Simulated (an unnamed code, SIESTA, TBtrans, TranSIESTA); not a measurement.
# Green-function transport: 2 layers of CaO(001) between Li(100) leads (relaxed at zero bias, lead layers held)

A study of how the conductance of 2 layers of CaO(001) between Li(100) leads (relaxed at zero bias, lead layers held) changes with the level of theory. The current runs along the third cell vector; the first and last atoms are layers of the leads.

Main program and level: SIESTA 5.4.2, the unnamed code, TranSIESTA 5.4.2 and TBtrans 5.4.2; PBE, numerical atomic orbitals (DZP), PseudoDojo norm-conserving files converted to PSML; other levels are named step by step, in the first sound run; inputs show where later runs differ.

Most raw output is cut from this account.

## (1) The structure

The cell holds 16 atoms: 12 Li, 2 O and 2 Ca. Its edges and angles: a = 3.440 Å, b = 3.440 Å, c = 25.340 Å, α = 90.0°, β = 90.0°, γ = 90.0°. Regions: left electrode layer, 4 atoms (4 Li); scattering region, 8 atoms (4 Li, 2 O and 2 Ca); right electrode layer, 4 atoms (4 Li). The structure's axis is c.

## (2) Relaxing the channel

The cell was put together by a script, and a conductance hangs on how the channel binds, so the channel relaxes first, in a cell of fixed length. The input lists the atoms that are held; the electrode layers are among them, since they must match the electrode run.

File RELAX.fdf:

```
SystemLabel RELAX
NumberOfAtoms 16
NumberOfSpecies 3
%block ChemicalSpeciesLabel
  1 3 Li
  2 8 O
  3 20 Ca
%endblock ChemicalSpeciesLabel
LatticeConstant 1.0 Ang
%block LatticeVectors
  3.440000 0.000000 0.000000
  0.000000 3.440000 0.000000
  0.000000 0.000000 25.340000
%endblock LatticeVectors
AtomicCoordinatesFormat Ang
%block AtomicCoordinatesAndAtomicSpecies
  0.000000 0.000000 0.860000 1
  1.720000 1.720000 2.580000 1
  0.000000 0.000000 4.300000 1
  1.720000 1.720000 6.020000 1
  0.000000 0.000000 7.740000 1
  1.720000 1.720000 9.460000 1
  1.720000 1.720000 11.460000 2
  0.000000 0.000000 11.460000 3
  0.000000 0.000000 13.880000 2
  1.720000 1.720000 13.880000 3
  0.000000 0.000000 15.880000 1
  1.720000 1.720000 17.600000 1
  0.000000 0.000000 19.320000 1
  1.720000 1.720000 21.040000 1
  0.000000 0.000000 22.760000 1
  1.720000 1.720000 24.480000 1
%endblock AtomicCoordinatesAndAtomicSpecies
XC.Functional GGA
XC.Authors PBE
PAO.BasisSize DZP
PAO.EnergyShift 0.01 Ry
PAO.SplitNorm 0.15
Mesh.Cutoff 300 Ry
ElectronicTemperature 800 K
Spin non-polarized
MaxSCFIterations 100
SCF.MustConverge false
SCF.DM.Tolerance 0.0002
SCF.H.Tolerance 0.002 eV
SCF.Mixer.Method Pulay
SCF.Mixer.Weight 0.05
SCF.Mixer.History 10
WriteMullikenPop 1
PAO.Polarization.NonPerturbative true
%block kgrid.MonkhorstPack
  8 0 0 0.0
  0 8 0 0.0
  0 0 2 0.0
%endblock kgrid.MonkhorstPack
Diag.ParallelOverK true
MD.TypeOfRun Broyden
MD.Steps 40
MD.MaxForceTol 0.05 eV/Ang
MD.MaxDispl 0.15 Ang
Geometry.Must.Converge false
WriteForces true
WriteMDXmol true
%block Geometry.Constraints
  atom [1 -- 4]
  atom [13 -- 16]
%endblock Geometry.Constraints
```

The run is started by

```
$ OMP_NUM_THREADS=1 mpirun -n 4 siesta RELAX.fdf > relax.out
```

Step by step:

| step | energy less that of the first step (eV) |
| --- | --- |
| 1 | 0.0000 |
| 2 | -0.0105 |
| 3 | -0.0289 |
| 4 | -0.0315 |
| 5 | -0.0317 |

The atoms that moved most (Å):

| atom | dx | dy | dz | length |
| --- | --- | --- | --- | --- |
| Li5 | 0.000 | 0.000 | -0.051 | 0.051 |
| Li12 | 0.000 | 0.000 | 0.051 | 0.051 |
| Ca8 | 0.000 | 0.000 | -0.043 | 0.043 |
| Ca10 | 0.000 | 0.000 | 0.043 | 0.043 |
| Li6 | 0.000 | 0.000 | 0.023 | 0.023 |
| Li11 | 0.000 | 0.000 | -0.023 | 0.023 |
| O9 | 0.000 | 0.000 | 0.015 | 0.015 |
| O7 | 0.000 | 0.000 | -0.015 | 0.015 |

Final coordinates:

```cif
data_structure
_symmetry_space_group_name_H-M 'P 1'
_symmetry_Int_Tables_number 1
_cell_length_a 3.4400
_cell_length_b 3.4400
_cell_length_c 25.3400
_cell_angle_alpha 90.000
_cell_angle_beta 90.000
_cell_angle_gamma 90.000
_cell_volume 299.86
loop_
_atom_site_label
_atom_site_type_symbol
_atom_site_fract_x
_atom_site_fract_y
_atom_site_fract_z
_atom_site_occupancy
Li1 Li 0.00000 0.00000 0.03394 1
Li2 Li 0.50000 0.50000 0.10182 1
Li3 Li 0.00000 0.00000 0.16969 1
Li4 Li 0.50000 0.50000 0.23757 1
Li5 Li 0.00000 0.00000 0.30345 1
Li6 Li 0.50000 0.50000 0.37423 1
O7 O 0.50000 0.50000 0.45168 1
Ca8 Ca 0.00000 0.00000 0.45054 1
O9 O 0.00000 0.00000 0.54833 1
Ca10 Ca 0.50000 0.50000 0.54946 1
Li11 Li 0.00000 0.00000 0.62577 1
Li12 Li 0.50000 0.50000 0.69655 1
Li13 Li 0.00000 0.00000 0.76243 1
Li14 Li 0.50000 0.50000 0.83031 1
Li15 Li 0.00000 0.00000 0.89818 1
Li16 Li 0.50000 0.50000 0.96606 1
```

Numbers from this step:

| Property | Result |
| --- | --- |
| free energy | -5359.2219 eV |
| Fermi energy | -5.779 eV |
| orbitals | 116 |
| largest force component on a free atom | 0.03257 eV/Å |
| geometry steps | 6 |

The path lists 5 of the run's 6 geometries; the energy of the last one is missing from the table. From the first geometry to the last the energy changes by -0.0333 eV.

## (3) The same cell by plane waves

This step: PBE, plane waves with PAW; transmission by layers (unnamed code).

Plane waves have no basis tied to the atoms, so this run checks the orbital bases from outside. It uses PAW potentials and a periodic cell whose end atoms stand for the leads. Level: PBE, plane waves with PAW; transmission by layers.

File input.yaml:

```yaml
crystal:
  lattice:
    - [3.44, 0.0, 0.0]
    - [0.0, 3.44, 0.0]
    - [0.0, 0.0, 25.34]
  atoms:
    - { symbol: Li, position: [0.0, 0.0, 0.0339384373] }
    - { symbol: Li, position: [0.5, 0.5, 0.1018153118] }
    - { symbol: Li, position: [0.0, 0.0, 0.1696921863] }
    - { symbol: Li, position: [0.5, 0.5, 0.2375690608] }
    - { symbol: Li, position: [-3.0e-10, 1.2e-09, 0.3034497126] }
    - { symbol: Li, position: [0.5000000002, 0.5000000005, 0.3742332455] }
    - { symbol: O, position: [0.4999999999, 0.5, 0.4516750108] }
    - { symbol: Ca, position: [8.0e-10, 0.0, 0.4505384944] }
    - { symbol: O, position: [-2.0e-10, 9.0e-10, 0.5483250447] }
    - { symbol: Ca, position: [0.5000000014, 0.5, 0.5494614492] }
    - { symbol: Li, position: [-2.0e-10, 0.0, 0.6257667977] }
    - { symbol: Li, position: [0.5, 0.5000000003, 0.6965502758] }
    - { symbol: Li, position: [0.0, 0.0, 0.7624309394] }
    - { symbol: Li, position: [0.5, 0.5, 0.8303078139] }
    - { symbol: Li, position: [0.0, 0.0, 0.8981846884] }
    - { symbol: Li, position: [0.5, 0.5, 0.9660615629] }
kpoints:
  mp_grid: { grid: [8, 8, 1] }
hamiltonian:
  xc: pbe
scf:
  occupations: { method: fermi_dirac, width: 0.05 }
output:
  transmission: { leads: [[0, 2]], e_range: [-1.0, 1.0], de: 0.04, kmesh: [14, 14] }
  write_potential: true
  write_density: true
  volumetric_format: npy
```

The run is started by

```
$ dft run input.yaml --threads 4 --pin off --max-ram 8192MiB --backend cpu --events-out ev --progress --plain --runs-dir out
```

Elapsed: 68 s, on 4 threads; peak memory 0.74 GiB; 4.3 min of CPU time.

This step gave:

- free energy: -7231.3652 eV
- transmission at the Fermi level: 0.07551

One spin. Transmission against energy, zero at the Fermi level:

energy (eV), transmission and a bar from the least value:
```
   -1.000      0.036 
   -0.960      0.036 
   -0.880      0.038 
   -0.840      0.038 
   -0.800      0.039 
   -0.720      0.040 
   -0.680      0.041 #
   -0.640      0.042 #
   -0.560      0.044 #
   -0.520      0.045 #
   -0.440      0.048 #
   -0.400      0.049 #
   -0.360      0.050 ##
   -0.280      0.054 ##
   -0.240      0.056 ##
   -0.200      0.058 ##
   -0.120      0.066 ###
   -0.080      0.069 ####
   -0.040      0.072 ####
    0.000      0.076 ####
    0.040      0.079 #####
    0.080      0.082 #####
    0.120      0.103 #######
    0.200      0.120 #########
    0.240      0.136 ###########
    0.280      0.141 ###########
    0.360      0.194 #################
    0.400      0.204 ##################
    0.440      0.208 ##################
    0.520      0.220 ####################
    0.560      0.225 ####################
    0.640      0.233 #####################
    0.680      0.237 #####################
    0.720      0.240 ######################
    0.800      0.275 #########################
    0.840      0.318 ##############################
    0.880      0.317 ##############################
    0.960      0.312 #############################
    1.000      0.313 #############################
```

One spin. The open channels of the lead by energy, zero at the Fermi level:

| energy (eV) | open channels of the lead |
| --- | --- |
| -1.000 | 0.862 |
| -0.920 | 0.903 |
| -0.800 | 0.903 |
| -0.720 | 0.985 |
| -0.600 | 0.985 |
| -0.520 | 0.985 |
| -0.440 | 1.03 |
| -0.320 | 1.09 |
| -0.240 | 1.15 |
| -0.160 | 1.19 |
| -0.040 | 1.23 |
| 0.000 | 1.23 |
| 0.040 | 1.23 |
| 0.160 | 1.27 |
| 0.240 | 1.30 |
| 0.320 | 1.26 |
| 0.440 | 1.28 |
| 0.520 | 1.22 |
| 0.600 | 1.26 |
| 0.720 | 1.18 |
| 0.800 | 1.24 |
| 0.920 | 1.12 |
| 1.000 | 1.04 |

The transmission at the Fermi level is 0.0755.

## (4) Bulk run of the lead

This step: PBE, numerical atomic orbitals (DZP), PseudoDojo norm-conserving files converted to PSML; periodic bulk run (SIESTA 5.4.2).

System of this step: principal layer of the lead. The cell holds 4 atoms: 4 Li. Its edges and angles: a = 3.440 Å, b = 3.440 Å, c = 6.880 Å, α = 90.0°, β = 90.0°, γ = 90.0°. The structure's axis is c.

The half-infinite leads enter through self-energies, which come from the Hamiltonian of one bulk principal layer. This run also gives the lead's Fermi level, to which the junction is matched.

File ELEC.fdf:

```
SystemLabel ELEC
NumberOfAtoms 4
NumberOfSpecies 3
%block ChemicalSpeciesLabel
  1 3 Li
  2 8 O
  3 20 Ca
%endblock ChemicalSpeciesLabel
LatticeConstant 1.0 Ang
%block LatticeVectors
  3.440000 0.000000 0.000000
  0.000000 3.440000 0.000000
  0.000000 0.000000 6.880000
%endblock LatticeVectors
AtomicCoordinatesFormat Ang
%block AtomicCoordinatesAndAtomicSpecies
  0.000000 0.000000 0.860000 1
  1.720000 1.720000 2.580000 1
  0.000000 0.000000 4.300000 1
  1.720000 1.720000 6.020000 1
%endblock AtomicCoordinatesAndAtomicSpecies
XC.Functional GGA
XC.Authors PBE
PAO.BasisSize DZP
PAO.EnergyShift 0.01 Ry
PAO.SplitNorm 0.15
Mesh.Cutoff 300 Ry
ElectronicTemperature 300 K
Spin non-polarized
MaxSCFIterations 200
SCF.MustConverge true
SCF.DM.Tolerance 0.0001
SCF.H.Tolerance 0.001 eV
SCF.Mixer.Method Pulay
SCF.Mixer.Weight 0.05
SCF.Mixer.History 10
WriteMullikenPop 1
PAO.Polarization.NonPerturbative true
%block kgrid.MonkhorstPack
  8 0 0 0.0
  0 8 0 0.0
  0 0 14 0.0
%endblock kgrid.MonkhorstPack
Diag.ParallelOverK true
TS.HS.Save true
TS.DE.Save true
```

The run is started by

```
$ OMP_NUM_THREADS=1 mpirun -n 4 siesta ELEC.fdf > dzp.lead.out
```

Numbers from this step:

* free energy: -783.4289 eV
* Fermi energy: -6.041 eV
* orbitals: 24
* largest coupling past the next principal layer: 0.002195 eV

SIESTA lists orbital radii in bohr. The longest on the lead's atoms, 8.99 bohr, is 4.76 Å, so two such orbitals overlap up to 9.51 Å; the nearest atoms of layers two apart are 8.94 Å apart. The projectors of the pseudopotentials let the Hamiltonian reach a little farther than the overlap.

A principal layer may touch only the next one. The stored Hamiltonian's elements past the next layer are 0.0022 eV at most, small enough to leave out.

## (5) The junction at zero bias, case PBE, DZP

This step: PBE, numerical atomic orbitals (DZP), PseudoDojo norm-conserving files converted to PSML; open system by non-equilibrium Green functions (TranSIESTA 5.4.2).

System of this step: 2 layers of CaO(001) between Li(100) leads as built, then relaxed. The cell holds 16 atoms: 12 Li, 2 O and 2 Ca. Its edges and angles: a = 3.440 Å, b = 3.440 Å, c = 25.340 Å, α = 90.0°, β = 90.0°, γ = 90.0°. Regions: left electrode layer, 4 atoms (4 Li); scattering region, 8 atoms (4 Li, 2 O and 2 Ca); right electrode layer, 4 atoms (4 Li). The structure's axis is c.

The scattering region is made self-consistent with the leads attached; the density comes from a contour in the complex plane, and the charge is free to flow in or out.

File DEV.fdf:

```
SystemLabel DEV
NumberOfAtoms 16
NumberOfSpecies 3
%block ChemicalSpeciesLabel
  1 3 Li
  2 8 O
  3 20 Ca
%endblock ChemicalSpeciesLabel
LatticeConstant 1.0 Ang
%block LatticeVectors
  3.440000 0.000000 0.000000
  0.000000 3.440000 0.000000
  0.000000 0.000000 25.340000
%endblock LatticeVectors
AtomicCoordinatesFormat Ang
%block AtomicCoordinatesAndAtomicSpecies
  0.000000 0.000000 0.860000 1
  1.720000 1.720000 2.580000 1
  0.000000 0.000000 4.300000 1
  1.720000 1.720000 6.020000 1
  -0.000000 0.000000 7.689416 1
  1.720000 1.720000 9.483070 1
  1.720000 1.720000 11.445445 2
  0.000000 0.000000 11.416645 3
  -0.000000 0.000000 13.894557 2
  1.720000 1.720000 13.923353 3
  -0.000000 0.000000 15.856931 1
  1.720000 1.720000 17.650584 1
  0.000000 0.000000 19.320000 1
  1.720000 1.720000 21.040000 1
  0.000000 0.000000 22.760000 1
  1.720000 1.720000 24.480000 1
%endblock AtomicCoordinatesAndAtomicSpecies
XC.Functional GGA
XC.Authors PBE
PAO.BasisSize DZP
PAO.EnergyShift 0.01 Ry
PAO.SplitNorm 0.15
Mesh.Cutoff 300 Ry
ElectronicTemperature 300 K
Spin non-polarized
MaxSCFIterations 200
SCF.MustConverge true
SCF.DM.Tolerance 0.002
SCF.H.Tolerance 0.03 eV
TS.SCF.DM.Tolerance 0.0001
TS.SCF.H.Tolerance 2.205e-04 Ry
SCF.Mixer.Method Pulay
SCF.Mixer.Weight 0.05
SCF.Mixer.History 10
WriteMullikenPop 1
PAO.Polarization.NonPerturbative true
%block kgrid.MonkhorstPack
  8 0 0 0.0
  0 8 0 0.0
  0 0 2 0.0
%endblock kgrid.MonkhorstPack
%block TS.Elecs
  Left
  Right
%endblock TS.Elecs
%block TS.Elec.Left
  HS ELEC.TSHS
  DM-init bulk
  chemical-potential Left
  semi-inf-direction -A3
  electrode-position 1
  bulk true
  Eta 0.0001 eV
  Out-of-core true
  tbt.Out-of-core false
%endblock TS.Elec.Left
%block TS.Elec.Right
  HS ELEC.TSHS
  DM-init bulk
  chemical-potential Right
  semi-inf-direction +A3
  electrode-position end -1
  bulk true
  Eta 0.0001 eV
  Out-of-core true
  tbt.Out-of-core false
%endblock TS.Elec.Right
%block TS.ChemPots
  Left
  Right
%endblock TS.ChemPots
%block TS.ChemPot.Left
  mu V/2
  contour.eq
    begin
      C-Left
      T-Left
    end
%endblock TS.ChemPot.Left
%block TS.Contour.C-Left
  part circle
  from -70.0 eV + V/2 to -10 kT + V/2
  points 40
  method g-legendre
%endblock TS.Contour.C-Left
%block TS.Contour.T-Left
  part tail
  from prev to inf
  points 10
  method g-fermi
%endblock TS.Contour.T-Left
%block TS.ChemPot.Right
  mu -V/2
  contour.eq
    begin
      C-Right
      T-Right
    end
%endblock TS.ChemPot.Right
%block TS.Contour.C-Right
  part circle
  from -70.0 eV - V/2 to -10 kT - V/2
  points 40
  method g-legendre
%endblock TS.Contour.C-Right
%block TS.Contour.T-Right
  part tail
  from prev to inf
  points 10
  method g-fermi
%endblock TS.Contour.T-Right
TS.Elecs.Neglect.Principal true
TS.Contours.Eq.Pole 2.5 eV
%block TS.Contours.nEq
  neq
%endblock TS.Contours.nEq
%block TS.Contour.nEq.neq
  part line
  from -|V|/2 - 5 kT to |V|/2 + 5 kT
  delta 0.02 eV
  method mid-rule
%endblock TS.Contour.nEq.neq
Diag.ParallelOverK true
SaveElectrostaticPotential true
DM.UseSaveDM true
SolutionMethod transiesta
TS.Voltage 0 eV
TS.SCF.dQ.Converge false
TS.Contours.nEq.Eta 0.005 eV
```

The run is started by

```
$ OMP_NUM_THREADS=1 mpirun -n 4 siesta DEV.fdf > dzp.scf0.out
```

This step gave:

```yaml
orbitals: 116
excess_charge_of_the_open_region: 0.00122 e
```

The open region is not held to a fixed charge; it ends 0.0012 electron over neutrality, which is small.

(Part 1 of 3 ends here.)

[Logs are printed without paths, hosts, clocks, repeated set-up lines and the standing remarks that a program may print on its own settings, such as how far it seeks lower states.]

[Hosts, paths, dates, database ids (printed as entryN), source tags and the programs' standing remarks are cut or masked in the printed files.]
